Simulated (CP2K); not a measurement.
# Core excitations of chloroallene

Wanted: line positions and strengths at the Cl L₂,₃ and C K edges of chloroallene.

Main program and level: CP2K 2026.2; linear-response TDDFT with core-valence separation, all-electron GAPW.

Most raw output is cut from this account.

## (1) The starting structure

Bond lengths: C1–C2 1.299 Å, C2–C3 1.294 Å, C3–Cl4 1.704 Å, C1–H5 1.084 Å, C1–H6 1.084 Å, C3–H7 1.081 Å. Angles: C1–C2–C3 180.0°, C2–C1–H5 120.7°, C2–C1–H6 120.7°, H5–C1–H6 118.6°, C2–C3–Cl4 118.7°, C2–C3–H7 125.9°, Cl4–C3–H7 115.4°.

## (2) Relaxing the start structure

The start structure is a rough guess, built from the bonding pattern.

File run.inp:

```
&GLOBAL
  PROJECT mol
  RUN_TYPE GEO_OPT
  PRINT_LEVEL LOW
  PREFERRED_DIAG_LIBRARY SCALAPACK
&END GLOBAL
&MOTION
  &GEO_OPT
    OPTIMIZER BFGS
    MAX_ITER 60
    MAX_FORCE 6.0E-4
    MAX_DR 6.0E-3
    RMS_DR 3.0E-3
  &END GEO_OPT
&END MOTION
&FORCE_EVAL
  &DFT
    BASIS_SET_FILE_NAME BASIS_MOLOPT_UZH
    POTENTIAL_FILE_NAME POTENTIAL_UZH
    CHARGE 0
    &MGRID
      CUTOFF 320
      REL_CUTOFF 40
    &END MGRID
    &SCF
      EPS_SCF 1.0E-6
      MAX_SCF 60
    &END SCF
    &XC
      &XC_FUNCTIONAL PBE
      &END XC_FUNCTIONAL
    &END XC
  &END DFT
  &SUBSYS
    &CELL
      ABC 12 12 12
      PERIODIC XYZ
    &END CELL
    &TOPOLOGY
      &CENTER_COORDINATES
      &END CENTER_COORDINATES
    &END TOPOLOGY
    &COORD
      C    -1.348200    0.027500    0.042800
      C    -0.056000   -0.086000   -0.017600
      C     1.231400   -0.199000   -0.077800
      Cl    2.188400    1.182900    0.204000
      H    -1.921800    0.292700   -0.838000
      H    -1.872300   -0.112400    0.981400
      H     1.778400   -1.105700   -0.294700
    &END COORD
    &KIND C
      BASIS_SET TZV2P-MOLOPT-PBE-GTH-q4
      POTENTIAL GTH-PBE-q4
    &END KIND
    &KIND Cl
      BASIS_SET TZV2P-MOLOPT-PBE-GTH-q7
      POTENTIAL GTH-PBE-q7
    &END KIND
    &KIND H
      BASIS_SET TZV2P-MOLOPT-PBE-GTH-q1
      POTENTIAL GTH-PBE-q1
    &END KIND
  &END SUBSYS
&END FORCE_EVAL
```

The run is started by

```console
$ OMP_NUM_THREADS=2 cp2k.psmp -i run.inp -o run.out
```

It took 2 min on 2 threads of Arm Neoverse V2, shared host; peak memory 0.97 GiB.

The optimisation converged. Bond lengths (Å): C1–C2 1.309, C2–C3 1.308, C3–Cl4 1.751, C–H 1.089 to 1.093.

## (3) Cl L₂,₃ edge, PBEh(45%), aug-pc-1

One atom of each bonding pattern is excited: Cl4 (bonded to C).

File run.inp:

```
&GLOBAL
  PROJECT mol
  RUN_TYPE ENERGY
  PRINT_LEVEL LOW
  PREFERRED_DIAG_LIBRARY SCALAPACK
&END GLOBAL
&FORCE_EVAL
  &DFT
    BASIS_SET_FILE_NAME EMSL_BASIS_SETS
    POTENTIAL_FILE_NAME POTENTIAL
    AUTO_BASIS RI_XAS MEDIUM
    CHARGE 0
    &MGRID
      CUTOFF 300
      REL_CUTOFF 50
      NGRIDS 5
    &END MGRID
    &QS
      METHOD GAPW
    &END QS
    &POISSON
      PERIODIC NONE
      PSOLVER WAVELET
    &END POISSON
    &SCF
      SCF_GUESS ATOMIC
      EPS_SCF 1.0E-07
      MAX_SCF 60
    &END SCF
    &RELATIVISTIC
      METHOD ZORA
      ZORA_TYPE MP
      TRANSFORMATION ATOM
    &END RELATIVISTIC
    &XC
      &XC_FUNCTIONAL
        &HYB_GGA_XC_PBEH
          _BETA 0.45
        &END HYB_GGA_XC_PBEH
      &END XC_FUNCTIONAL
      &HF
        FRACTION 0.45
        &MEMORY
          MAX_MEMORY 4800
        &END MEMORY
      &END HF
    &END XC
    &XAS_TDP
      &DONOR_STATES
        DEFINE_EXCITED BY_INDEX
        ATOM_LIST 4
        STATE_TYPES 2p
        N_SEARCH 8
        LOCALIZE
      &END DONOR_STATES
      TAMM_DANCOFF T
      N_EXCITED 16
      EXCITATIONS RCS_SINGLET
      EXCITATIONS RCS_TRIPLET
      SOC
      GRID Cl 150 200
      &KERNEL
        RI_REGION 3
        &XC_FUNCTIONAL
          &HYB_GGA_XC_PBEH
            _BETA 0.45
          &END HYB_GGA_XC_PBEH
        &END XC_FUNCTIONAL
        &EXACT_EXCHANGE
          FRACTION 0.45
        &END EXACT_EXCHANGE
      &END KERNEL
    &END XAS_TDP
    &LOCALIZE
    &END LOCALIZE
  &END DFT
  &SUBSYS
    &CELL
      ABC 13 13 13
      PERIODIC NONE
    &END CELL
    &TOPOLOGY
      &CENTER_COORDINATES
      &END CENTER_COORDINATES
    &END TOPOLOGY
    &COORD
      C    -1.369794    0.023191    0.039387
      C    -0.064852   -0.063344   -0.012532
      C     1.237471   -0.169302   -0.068102
      Cl    2.312590    1.185711    0.204050
      H    -1.959868    0.264107   -0.848057
      H    -1.912883   -0.140022    0.973386
      H     1.757336   -1.100341   -0.288133
    &END COORD
    &KIND C
      BASIS_SET aug-pc-1
      POTENTIAL ALL
    &END KIND
    &KIND Cl
      BASIS_SET aug-pc-1
      POTENTIAL ALL
    &END KIND
    &KIND H
      BASIS_SET aug-pc-1
      POTENTIAL ALL
    &END KIND
  &END SUBSYS
&END FORCE_EVAL
```

Run time: 40 s. Hardware: 2 threads; peak memory 1.4 GiB.

123 basis functions. The leading line of an atom is its first one with 35 % of the strongest within 2.5 eV of its lowest line over the strength cut. The first lines with a strength over 0.0003, states within 0.01 eV together:

| atom | energy (eV) | states | strength, one atom |
| --- | --- | --- | --- |
| Cl4 (bonded to C) | 198.69 | 2 | 0.0060 |
|  | 200.21 | 2 | 0.0039 |
|  | 201.12 | 1 | 0.0004 |
|  | 201.66 | 1 | 0.0015 |
|  | 202.17 | 2 | 0.0013 |
|  | 202.31 | 3 | 0.0007 |
|  | 202.62 | 3 | 0.0003 |

Broadened with Gaussians of full width 0.5 eV, alike atoms added (oscillator strength per eV; rows of zeros left out):

| E (eV) | sum |
| --- | --- |
| 198.25 | 0.001 |
| 198.50 | 0.008 |
| 198.75 | 0.011 |
| 199.00 | 0.004 |
| 199.75 | 0.001 |
| 200.00 | 0.005 |
| 200.25 | 0.007 |
| 200.50 | 0.003 |
| 200.75 | 0.001 |
| 201.00 | 0.001 |
| 201.25 | 0.002 |
| 201.50 | 0.003 |
| 201.75 | 0.003 |
| 202.00 | 0.003 |
| 202.25 | 0.004 |
| 202.50 | 0.003 |
| 202.75 | 0.002 |
| 203.00 | 0.004 |
| 203.25 | 0.004 |
| 203.50 | 0.003 |
| 203.75 | 0.003 |
| 204.00 | 0.003 |
| 204.25 | 0.002 |
| 204.50 | 0.004 |
| 204.75 | 0.005 |
| 205.00 | 0.003 |
| 205.25 | 0.002 |
| 205.50 | 0.001 |
| 205.75 | 0.003 |
| 206.00 | 0.003 |
| 206.25 | 0.002 |

## (4) GW2X correction, Cl L₂,₃ edge

Changed: GW2X switched on. The orbitals of the earlier run with this functional and basis are copied in, so most of the SCF is skipped.

run.inp: that of step 3 with these lines changed.

```diff
@@ -25,3 +25,3 @@
     &SCF
-      SCF_GUESS ATOMIC
+      SCF_GUESS RESTART
       EPS_SCF 1.0E-07
@@ -72,2 +72,4 @@
       &END KERNEL
+      &GW2X
+      &END GW2X
     &END XAS_TDP
```

Run time: 13 s. Hardware: 2 threads; peak memory 1.4 GiB; 21 s of CPU time.

The closing ENERGY line (-576.818 Ha) differs from the SCF total energy (-578.059 Ha); it is printed after the GW2X step and isn't used here.

The lowest line over the strength cut lies at 202.32 eV, against 198.69 eV (PBEh(45%), aug-pc-1).

Core ionisation energies at this level: Cl4 206.94/207.09/208.51 eV; the 2p½ level lies 1.50 eV above the 2p3/2 pair.

## (5) C K edge, PBEh(45%), aug-pc-1

One atom of each bonding pattern is excited: C1 (bonded to C and 2 H), C2 (bonded to 2 C) and C3 (bonded to C, Cl and H).

run.inp: that of step 4 with these lines changed.

```diff
@@ -25,3 +25,3 @@
     &SCF
-      SCF_GUESS RESTART
+      SCF_GUESS ATOMIC
       EPS_SCF 1.0E-07
@@ -29,7 +29,2 @@
     &END SCF
-    &RELATIVISTIC
-      METHOD ZORA
-      ZORA_TYPE MP
-      TRANSFORMATION ATOM
-    &END RELATIVISTIC
     &XC
@@ -50,4 +45,4 @@
         DEFINE_EXCITED BY_INDEX
-        ATOM_LIST 4
-        STATE_TYPES 2p
+        ATOM_LIST 1 2 3
+        STATE_TYPES 1s 1s 1s
         N_SEARCH 8
@@ -56,7 +51,4 @@
       TAMM_DANCOFF T
-      N_EXCITED 16
-      EXCITATIONS RCS_SINGLET
-      EXCITATIONS RCS_TRIPLET
-      SOC
-      GRID Cl 150 200
+      N_EXCITED 30
+      GRID C 150 200
       &KERNEL
@@ -72,4 +64,2 @@
       &END KERNEL
-      &GW2X
-      &END GW2X
     &END XAS_TDP
```

Wall time 45 s (2 threads); peak memory 1.4 GiB.

123 basis functions. The leading line of an atom is its first one with 35 % of the strongest within 2.5 eV of its lowest line over the strength cut. The first lines with a strength over 0.0015, states within 0.01 eV together:

| atom | energy (eV) | states | strength, one atom |
| --- | --- | --- | --- |
| C1 (bonded to C and 2 H) | 280.94 | 1 | 0.0509 |
|  | 283.55 | 1 | 0.0043 |
|  | 284.38 | 1 | 0.0033 |
|  | 285.42 | 1 | 0.0129 |
|  | 285.51 | 1 | 0.0039 |
|  | 285.88 | 1 | 0.0047 |
|  | 286.62 | 1 | 0.0029 |
| C2 (bonded to 2 C) | 281.08 | 1 | 0.0514 |
|  | 281.50 | 1 | 0.0586 |
|  | 285.70 | 1 | 0.0031 |
|  | 286.08 | 1 | 0.0036 |
|  | 287.94 | 1 | 0.0018 |
|  | 288.23 | 1 | 0.0016 |
|  | 288.53 | 1 | 0.0030 |
| C3 (bonded to C, Cl and H) | 282.67 | 1 | 0.0522 |
|  | 283.05 | 1 | 0.0331 |
|  | 285.32 | 1 | 0.0073 |
|  | 286.27 | 1 | 0.0096 |
|  | 286.73 | 1 | 0.0109 |
|  | 286.99 | 1 | 0.0023 |
|  | 287.21 | 1 | 0.0040 |

On this uncorrected scale the thresholds (GW2X ionisation energy less its shift, from the run below) lie at C1 286.6, C2 286.8 and C3 287.7 eV; lines above them are discretised continuum.

Broadened with Gaussians of full width 0.5 eV, alike atoms added (oscillator strength per eV; rows of zeros left out):

| E (eV) | sum | C1 | C2 | C3 |
| --- | --- | --- | --- | --- |
| 280.25 | 0.001 | 0.000 | 0.000 | 0.000 |
| 280.50 | 0.013 | 0.011 | 0.002 | 0.000 |
| 280.75 | 0.092 | 0.063 | 0.030 | 0.000 |
| 281.00 | 0.189 | 0.092 | 0.097 | 0.000 |
| 281.25 | 0.158 | 0.034 | 0.123 | 0.000 |
| 281.50 | 0.126 | 0.003 | 0.123 | 0.000 |
| 281.75 | 0.057 | 0.000 | 0.057 | 0.000 |
| 282.00 | 0.008 | 0.000 | 0.007 | 0.001 |
| 282.25 | 0.014 | 0.000 | 0.000 | 0.014 |
| 282.50 | 0.073 | 0.000 | 0.000 | 0.073 |
| 282.75 | 0.115 | 0.000 | 0.000 | 0.115 |
| 283.00 | 0.090 | 0.000 | 0.000 | 0.090 |
| 283.25 | 0.045 | 0.003 | 0.000 | 0.042 |
| 283.50 | 0.014 | 0.008 | 0.000 | 0.007 |
| 283.75 | 0.006 | 0.005 | 0.000 | 0.000 |
| 284.00 | 0.002 | 0.002 | 0.000 | 0.000 |
| 284.25 | 0.005 | 0.005 | 0.000 | 0.000 |
| 284.50 | 0.005 | 0.005 | 0.000 | 0.000 |
| 284.75 | 0.002 | 0.001 | 0.001 | 0.000 |
| 285.00 | 0.009 | 0.004 | 0.001 | 0.004 |
| 285.25 | 0.035 | 0.021 | 0.001 | 0.013 |
| 285.50 | 0.045 | 0.032 | 0.004 | 0.009 |
| 285.75 | 0.029 | 0.019 | 0.008 | 0.003 |
| 286.00 | 0.026 | 0.009 | 0.008 | 0.008 |
| 286.25 | 0.031 | 0.006 | 0.006 | 0.020 |
| 286.50 | 0.035 | 0.009 | 0.004 | 0.022 |
| 286.75 | 0.045 | 0.018 | 0.003 | 0.025 |
| 287.00 | 0.046 | 0.026 | 0.002 | 0.018 |
| 287.25 | 0.044 | 0.030 | 0.002 | 0.011 |
| 287.50 | 0.037 | 0.027 | 0.002 | 0.008 |
| 287.75 | 0.026 | 0.010 | 0.004 | 0.011 |
| 288.00 | 0.030 | 0.004 | 0.007 | 0.018 |
| 288.25 | 0.030 | 0.003 | 0.010 | 0.018 |
| 288.50 | 0.028 | 0.002 | 0.013 | 0.013 |
| 288.75 | 0.026 | 0.002 | 0.010 | 0.014 |
| 289.00 | 0.019 | 0.005 | 0.004 | 0.010 |
| 289.25 | 0.014 | 0.007 | 0.001 | 0.006 |
| 289.50 | 0.012 | 0.006 | 0.003 | 0.004 |
| 289.75 | 0.015 | 0.008 | 0.005 | 0.002 |
| 290.00 | 0.043 | 0.038 | 0.003 | 0.002 |
| 290.25 | 0.076 | 0.064 | 0.005 | 0.008 |
| 290.50 | 0.062 | 0.034 | 0.008 | 0.021 |
| 290.75 | 0.045 | 0.013 | 0.009 | 0.022 |
| 291.00 | 0.062 | 0.012 | 0.021 | 0.029 |
| 291.25 | 0.061 | 0.011 | 0.025 | 0.025 |

## (6) GW2X correction, C K edge

Changed: GW2X switched on. The orbitals of the earlier run with this functional and basis are copied in, so most of the SCF is skipped.

run.inp: that of step 5 with these lines changed.

```diff
@@ -25,3 +25,3 @@
     &SCF
-      SCF_GUESS ATOMIC
+      SCF_GUESS RESTART
       EPS_SCF 1.0E-07
@@ -64,2 +64,4 @@
       &END KERNEL
+      &GW2X
+      &END GW2X
     &END XAS_TDP
```

Elapsed: 18 s, on 2 threads; peak memory 1.4 GiB; 30 s of CPU time.

The closing ENERGY line (-574.731 Ha) differs from the SCF total energy (-575.973 Ha); it is printed after the GW2X step and isn't used here.

Against PBEh(45%) in aug-pc-1, the leading lines move by +5.80 eV (C1, to 286.74), +5.46 eV (C2, to 286.54) and +5.28 eV (C3, to 287.95).

| atom | GW2X shift (eV) | core ionisation energy (eV) | leading line (eV) | term value (eV) |
| --- | --- | --- | --- | --- |
| C1 | 5.79 | 292.35 | 286.74 | 5.61 |
| C2 | 5.46 | 292.26 | 286.54 | 5.72 |
| C3 | 5.28 | 292.95 | 287.95 | 5.00 |

## (7) Another functional, Cl L₂,₃ edge

Changed: functional from PBEh(45%) to PBEh(60%).

run.inp: that of step 3 with these lines changed.

```diff
@@ -37,3 +37,3 @@
         &HYB_GGA_XC_PBEH
-          _BETA 0.45
+          _BETA 0.60
         &END HYB_GGA_XC_PBEH
@@ -41,3 +41,3 @@
       &HF
-        FRACTION 0.45
+        FRACTION 0.6
         &MEMORY
@@ -65,3 +65,3 @@
           &HYB_GGA_XC_PBEH
-            _BETA 0.45
+            _BETA 0.60
           &END HYB_GGA_XC_PBEH
@@ -69,3 +69,3 @@
         &EXACT_EXCHANGE
-          FRACTION 0.45
+          FRACTION 0.6
         &END EXACT_EXCHANGE
```

Wall time 44 s (2 threads); peak memory 1.4 GiB.

The lowest line over the strength cut lies at 201.84 eV, against 198.69 eV (PBEh(45%), aug-pc-1).

## (8) Another functional, C K edge

Changed: functional from PBEh(45%) to PBE.

run.inp: that of step 5 with these lines changed.

```diff
@@ -31,12 +31,5 @@
       &XC_FUNCTIONAL
-        &HYB_GGA_XC_PBEH
-          _BETA 0.45
-        &END HYB_GGA_XC_PBEH
+        &PBE
+        &END PBE
       &END XC_FUNCTIONAL
-      &HF
-        FRACTION 0.45
-        &MEMORY
-          MAX_MEMORY 4800
-        &END MEMORY
-      &END HF
     &END XC
@@ -56,9 +49,5 @@
         &XC_FUNCTIONAL
-          &HYB_GGA_XC_PBEH
-            _BETA 0.45
-          &END HYB_GGA_XC_PBEH
+          &PBE
+          &END PBE
         &END XC_FUNCTIONAL
-        &EXACT_EXCHANGE
-          FRACTION 0.45
-        &END EXACT_EXCHANGE
       &END KERNEL
```

Wall time 44 s (2 threads); peak memory 1.2 GiB.

Against PBEh(45%) in aug-pc-1, the leading lines move by -12.82 eV (C1, to 268.12) and -12.87 eV (C2, to 268.21); the strength of C1's goes from 0.0509 to 0.0234. For C3 the rule picks another line of the list in the two runs, so no shift is given. The next line of C1 over the strength cut lies 2.20 eV higher, against 2.61.

## (9) GW2X on another functional, Cl L₂,₃ edge

Changed: functional from PBEh(45%) to PBEh(60%) and GW2X switched on. The orbitals of the earlier run with this functional and basis are copied in, so most of the SCF is skipped.

run.inp: that of step 3 with these lines changed.

```diff
@@ -25,3 +25,3 @@
     &SCF
-      SCF_GUESS ATOMIC
+      SCF_GUESS RESTART
       EPS_SCF 1.0E-07
@@ -37,3 +37,3 @@
         &HYB_GGA_XC_PBEH
-          _BETA 0.45
+          _BETA 0.60
         &END HYB_GGA_XC_PBEH
@@ -41,3 +41,3 @@
       &HF
-        FRACTION 0.45
+        FRACTION 0.6
         &MEMORY
@@ -65,3 +65,3 @@
           &HYB_GGA_XC_PBEH
-            _BETA 0.45
+            _BETA 0.60
           &END HYB_GGA_XC_PBEH
@@ -69,5 +69,7 @@
         &EXACT_EXCHANGE
-          FRACTION 0.45
+          FRACTION 0.6
         &END EXACT_EXCHANGE
       &END KERNEL
+      &GW2X
+      &END GW2X
     &END XAS_TDP
```

Run time: 13 s. Hardware: 2 threads; peak memory 1.4 GiB; 21 s of CPU time.

The closing ENERGY line (-576.822 Ha) differs from the SCF total energy (-578.086 Ha); it is printed after the GW2X step and isn't used here.

The lowest line over the strength cut lies at 201.11 eV, against 198.69 eV (PBEh(45%), aug-pc-1).

Core ionisation energies at this level: Cl4 206.94/207.08/208.55 eV; the 2p½ level lies 1.53 eV above the 2p3/2 pair.

## (10) Another basis, C K edge

Changed: basis from aug-pc-1 to pc-1.

run.inp: that of step 5 with these lines changed.

```diff
@@ -87,3 +87,3 @@
     &KIND C
-      BASIS_SET aug-pc-1
+      BASIS_SET pc-1
       POTENTIAL ALL
@@ -91,3 +91,3 @@
     &KIND Cl
-      BASIS_SET aug-pc-1
+      BASIS_SET pc-1
       POTENTIAL ALL
@@ -95,3 +95,3 @@
     &KIND H
-      BASIS_SET aug-pc-1
+      BASIS_SET pc-1
       POTENTIAL ALL
```

Elapsed: 31 s, on 2 threads; peak memory 1.2 GiB.

Against PBEh(45%) in aug-pc-1, the leading lines move by -0.07 eV (C1, to 280.87), -0.09 eV (C2, to 280.99) and -0.12 eV (C3, to 282.55).

| atom | energy (eV) | states | strength, one atom |
| --- | --- | --- | --- |
| C1 (bonded to C and 2 H) | 280.87 | 1 | 0.0518 |
|  | 283.52 | 1 | 0.0040 |
|  | 285.16 | 1 | 0.0074 |
|  | 286.55 | 1 | 0.0392 |
| C2 (bonded to 2 C) | 280.99 | 1 | 0.0519 |
|  | 281.39 | 1 | 0.0591 |
|  | 285.81 | 1 | 0.0040 |
|  | 286.78 | 1 | 0.0040 |
| C3 (bonded to C, Cl and H) | 282.55 | 1 | 0.0531 |
|  | 282.99 | 1 | 0.0337 |
|  | 285.55 | 1 | 0.0120 |
|  | 287.32 | 1 | 0.0375 |

## (11) The Cl L₂,₃ edge level by level

| level | exact exchange (%) | Cl4 (eV) |
| --- | --- | --- |
| PBEh(45%) | 45 | 198.7 |
| PBEh(60%) | 60 | 201.8 |
| PBEh(45%) + GW2X | 45 | 202.3 |
| PBEh(60%) + GW2X | 60 | 201.1 |

First maxima of the broadened partial spectra.

## (12) The C K edge level by level

| level | exact exchange (%) | C1 (eV) | C2 (eV) | C3 (eV) |
| --- | --- | --- | --- | --- |
| PBE | 0 | 268.12 | 268.21 | 270.01* |
| PBEh(45%) | 45 | 280.94 | 281.08 | 282.67 |
| PBEh(45%) + GW2X | 45 | 286.74 | 286.54 | 287.95 |

Leading lines; a star marks one with a weaker line over the strength cut below it.

## (13) Outcome

```json
{
  "C 1s ionisation energy, PBEh(45%) + GW2X": "C1 292.35, C2 292.26 and C3 292.95 eV",
  "Cl L₂,₃ edge, leading lines, PBEh(45%) + GW2X": "Cl4 202.32 eV",
  "C K edge, leading lines, PBEh(45%) + GW2X": "C1 286.74 eV, C2 286.54 eV and C3 287.95 eV"
}
```

At the C K edge the leading line of C1 moves from 268.1 eV (PBE) to 280.9 eV (PBEh(45%)); with GW2X it lies at 286.7 eV (PBEh(45%)). At PBEh(45%) + GW2X the leading lines run from C2 (bonded to 2 C) to C3 (bonded to C, Cl and H) over 1.41 eV. Lines are vertical, at one geometry, with no vibrational structure. GW2X ionisation energies and lines can be off by 1 to 2 eV either way, and a good line position may hide errors that cancel. Rydberg lines, and the discretised continuum above threshold, depend on the basis and the box.

[Logs are printed without paths, hosts, clocks, repeated set-up lines and the standing remarks that a program may print on its own settings, such as how far it seeks lower states.]

[Hosts, paths, dates, database ids (printed as entryN), source tags and the programs' standing remarks are cut or masked in the printed files.]
